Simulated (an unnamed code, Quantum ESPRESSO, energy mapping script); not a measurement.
# CrSe2 in the CdI2 structure: J from the energies of magnetic orders, part 2 of 2

Wanted: the magnetic order of CrSe2 in the CdI2 structure, its couplings and an estimate of its ordering temperature, by PBE, QE, GBRV.

PBE; plane waves, collinear spin, no spin–orbit coupling.

So far. Step 6 (Parallel start in cell C (9 atoms)): The run ends ferromagnetic. For each magnetic atom its energy differs from the parallel run of the first cell by 2.01 meV, an error that one common reference would have brought in. Step 7 (Uncompensated ++− start in cell C (9 atoms)): The run ends ferrimagnetic, 71.07 meV a magnetic atom above the parallel order of its cell (energies taken at zero occupation width, not the printed F).

## 8. Parallel start in cell D (6 atoms)

Level of this step: PBE, GBRV potentials (Quantum ESPRESSO).

A new cell needs its own zero of energy.

Contents of pw.in:

```
&control
  calculation = 'scf'
  prefix = 'pw'
  outdir = './tmp/'
  pseudo_dir = './pseudo/'
  verbosity = 'low'
/
&system
  ibrav = 0
  nat = 6
  ntyp = 2
  ecutwfc = 45
  ecutrho = 360
  nbnd = 41
  occupations = 'smearing'
  smearing = 'fd'
  degauss = 0.00367493
  nspin = 2
  starting_magnetization(1) = 0.2143
/
&electrons
  conv_thr = 1.5e-08
  electron_maxstep = 120
  mixing_beta = 0.3
  mixing_mode = 'plain'
/
ATOMIC_SPECIES
  Cr 51.9961 Cr.upf
  Se 78.9710 Se.upf
CELL_PARAMETERS angstrom
  -3.52805220 0.00000000 0.00000000
  0.00000000 6.11076566 0.00000000
  1.76402610 -3.05538283 -5.30832437
ATOMIC_POSITIONS crystal
  Cr 0.00000000 0.00000000 0.00000000
  Cr 0.50000000 0.50000000 0.00000000
  Se 0.86529739 0.19863072 0.73059478
  Se 0.36529739 0.69863072 0.73059478
  Se 0.13470261 0.80136928 0.26940522
  Se 0.63470261 0.30136928 0.26940522
K_POINTS automatic
  9 6 9 0 0 0
```

The run is started by

```bash
$ OMP_NUM_THREADS=1 mpirun -n 4 pw.x -nk 4 -in pw.in > pw.out
```

What it wrote:

```text
[banner, memory and clock lines left out]
Program PWSCF v.7.5 starts
[...]
unit-cell volume          =     772.2976 (a.u.)^3
     number of atoms/cell      =            6
[...]
number of electrons       =        52.00
     number of Kohn-Sham states=           41
     kinetic-energy cutoff     =      45.0000  Ry
     charge density cutoff     =     360.0000  Ry
[...]
internal energy E=F+TS    =    -525.58591462 Ry
     The total energy is F=E-TS. E is the sum of the following terms:
     one-electron contribution =    -245.64652729 Ry
     hartree contribution      =     143.94474706 Ry
     xc contribution           =    -163.94534756 Ry
     ewald contribution        =    -259.93878683 Ry
     total magnetization       =     4.45 Bohr mag/cell
     absolute magnetization    =     6.30 Bohr mag/cell
     convergence has been achieved in  14 iterations
[key lines of the parts left out:]
!    total energy              =    -525.58788403 Ry
the Fermi energy is     9.1175 ev
```

The run ends ferromagnetic. For each magnetic atom its energy differs from the parallel run of the first cell by 0.98 meV, an error that one common reference would have brought in.

## 9. Run 8 (compensated +−; cell D, 6 atoms)

This order reverses 4 of the 6 neighbours at 3.53 Å, 2 of the 2 neighbours at 5.31 Å and 4 of the 6 neighbours at 6.11 Å, counted for an average magnetic atom.

pw.in, as its differences from that of step 8:

```diff
@@ -10,6 +10,6 @@
   nat = 6
-  ntyp = 2
+  ntyp = 3
   ecutwfc = 45
   ecutrho = 360
-  nbnd = 41
+  nbnd = 38
   occupations = 'smearing'
@@ -19,2 +19,3 @@
   starting_magnetization(1) = 0.2143
+  starting_magnetization(2) = -0.2143
 /
@@ -27,3 +28,4 @@
 ATOMIC_SPECIES
-  Cr 51.9961 Cr.upf
+  Cr1 51.9961 Cr.upf
+  Cr2 51.9961 Cr.upf
   Se 78.9710 Se.upf
@@ -34,4 +36,4 @@
 ATOMIC_POSITIONS crystal
-  Cr 0.00000000 0.00000000 0.00000000
-  Cr 0.50000000 0.50000000 0.00000000
+  Cr1 0.00000000 0.00000000 0.00000000
+  Cr2 0.50000000 0.50000000 0.00000000
   Se 0.86529739 0.19863072 0.73059478
```

What it wrote:

```text
[banner, memory and clock lines left out]
Program PWSCF v.7.5 starts
[...]
unit-cell volume          =     772.2976 (a.u.)^3
     number of atoms/cell      =            6
[...]
number of electrons       =        52.00
     number of Kohn-Sham states=           38
     kinetic-energy cutoff     =      45.0000  Ry
     charge density cutoff     =     360.0000  Ry
[...]
internal energy E=F+TS    =    -525.57350060 Ry
     The total energy is F=E-TS. E is the sum of the following terms:
     one-electron contribution =    -245.58980465 Ry
     hartree contribution      =     143.87137908 Ry
     xc contribution           =    -163.91628820 Ry
     ewald contribution        =    -259.93878683 Ry
     total magnetization       =    -0.00 Bohr mag/cell
     absolute magnetization    =     5.56 Bohr mag/cell
     convergence has been achieved in  13 iterations
[key lines of the parts left out:]
!    total energy              =    -525.57633875 Ry
the Fermi energy is     9.1309 ev
```

The run ends antiferromagnetic, 81.50 meV a magnetic atom above the parallel order of its cell (energies taken at zero occupation width, not the printed F).

## 10. The fit

Each energy difference is a sum of couplings weighted by the pairs that the order reverses. A few near shells are fitted to the differences by least squares. Energies are those extrapolated to zero occupation width, not the free energies F.

The orders that converged (zero: parallel moments in the same cell):

```csv
order,atoms,energy (meV a magnetic atom),moments (μB),moments kept as typed,"opposed neighbours at 3.53, 5.31, 6.11 Å"
parallel in cell A,6,0.00,2.43,yes,"0, 0, 0"
compensated +− in cell A,6,67.54,2.35,yes,"4, 0, 4"
parallel in cell B,6,0.00,2.44,yes,"0, 0, 0"
compensated +− in cell B,6,33.86,2.48,yes,"0, 2, 0"
parallel in cell C,9,0.00,2.43,yes,"0, 0, 0"
uncompensated ++− in cell C,9,71.07,2.31 to 2.33,yes,"4, 0, 0"
parallel in cell D,6,0.00,2.43,yes,"0, 0, 0"
compensated +− in cell D,6,81.50,2.33,yes,"4, 2, 4"
```

Couplings from the energies, with E = −Σ J e·e over ordered pairs:

```csv
pair,distance (Å),neighbours,J (meV)
Cr–Cr,3.53,6,8.88
Cr–Cr,5.31,2,6.81
Cr–Cr,6.11,6,-1.27
```

These orders cannot tell some unfitted shells from fitted ones: the value at 3.53 Å holds J(3.53) + J(7.06) + 2 J(8.83), the value at 5.31 Å holds J(5.31) + 6 J(8.83) and the value at 6.11 Å holds J(6.11) − J(7.06) − 2 J(8.83); other unfitted shells add to the values wholly or in part.

Adding the shell at 6.37 Å gives 7.6, 4.7, -0.44 and 0.62 meV and a mean-field temperature of 465 K, an exact solve that tests nothing.

In mean field these couplings order at 459 K, at q = 0 (the pattern repeats with the chemical cell).

## 11. Finite temperature

Mean field ignores fluctuations and overstates the ordering temperature, so the model is also sampled. The heat capacity peaks where order sets in.

Classical unit spins with these couplings on 12×12×8 copies of a cell that holds the lowest order (1152 spins), heat-bath sweeps, cooled from random directions, 897 sweeps to settle and 2691 measured at each temperature, averaged over 4 runs.

```csv
T (K),order along the lowest pattern,net moment,heat capacity (k_B a spin)
55.0,0.94,0.94,1.06
94.1,0.89,0.89,1.06
153,0.81,0.81,1.19
192,0.75,0.75,1.28
231,0.68,0.68,1.48
290,0.51,0.51,2.06
309,0.40,0.40,2.27
329,0.25,0.25,1.89
368,0.11,0.11,0.85
407,0.08,0.08,0.58
465,0.06,0.06,0.39
505,0.06,0.06,0.32
```

The smoothed heat capacity peaks at 303 K.

## 12. Beside the first set of runs

The first set of orders: PBE+U (3.85 eV), QE, GBRV.

```csv
quantity,this set,first set
"J at 3.53 Å, meV",8.88,9.80
"J at 5.31 Å, meV",6.81,-1.95
"J at 6.11 Å, meV",-1.27,-0.743
```

The coupling that led in the first set goes from 9.80 to 8.88 meV.

## 13. Outcome

| Quantity | Value |
| --- | --- |
| lowest order tried | parallel |
| largest fitted value (a combination of shells), Cr–Cr at 3.53 Å | 8.88 meV |
| ordering temperature, mean field | 459 K |
| heat-capacity peak, Monte Carlo | 303 K |

In words: Of the orders tried, CrSe2 in the CdI2 structure prefers parallel moments under PBE, QE, GBRV, and the heat capacity of the fitted model peaks near 303 K (Monte Carlo, classical spins). The coupling at 3.53 Å is 0.91 times that of the first set. The largest fitted value is 8.9 meV, at 3.53 Å. It is a combination of shells that these orders cannot split, so neither its size nor its sign can be laid on that pair alone. The orders also reverse pairs at 6.37 and 7.06 Å, which are not fitted, so the fitted values hold their part too. With 4 differences for 3 couplings the fit misses by 6.6 meV at most, which is not small: farther shells, terms beyond the Heisenberg form or the mesh can cause that. In the fitted orders moments change by up to 4.9 % against the parallel run of the same cell, so their size stays put. Every order is gapless on its mesh at this level. In a metal exchange reaches farther, and a short model of fixed moments is less apt; where the compound is in fact an insulator, these couplings come from a wrongly metallic state. Monte Carlo puts the peak at 0.66 of the mean-field temperature, since mean field leaves out fluctuations. In tests on simple cubic and body-centred models such peaks lay 5 to 6 % under the bulk value. The cell was built from a prototype and relaxed; a distortion that needs a larger cell, or another structure that the compound may prefer, is not captured.

[Logs and program files are shortened in this print: banners, set-up blocks, solver, clock and traceback lines can be left out without a mark of their own.]

[Logs are printed without paths, hosts, clocks, repeated set-up lines and the standing remarks that a program may print on its own settings, such as how far it seeks lower states.]

[Hosts, paths, dates, database ids (printed as entryN), source tags and the programs' standing remarks are cut or masked in the printed files.]

[Where a cell is said to come from a database of computed structures, the database is the Materials Project.]
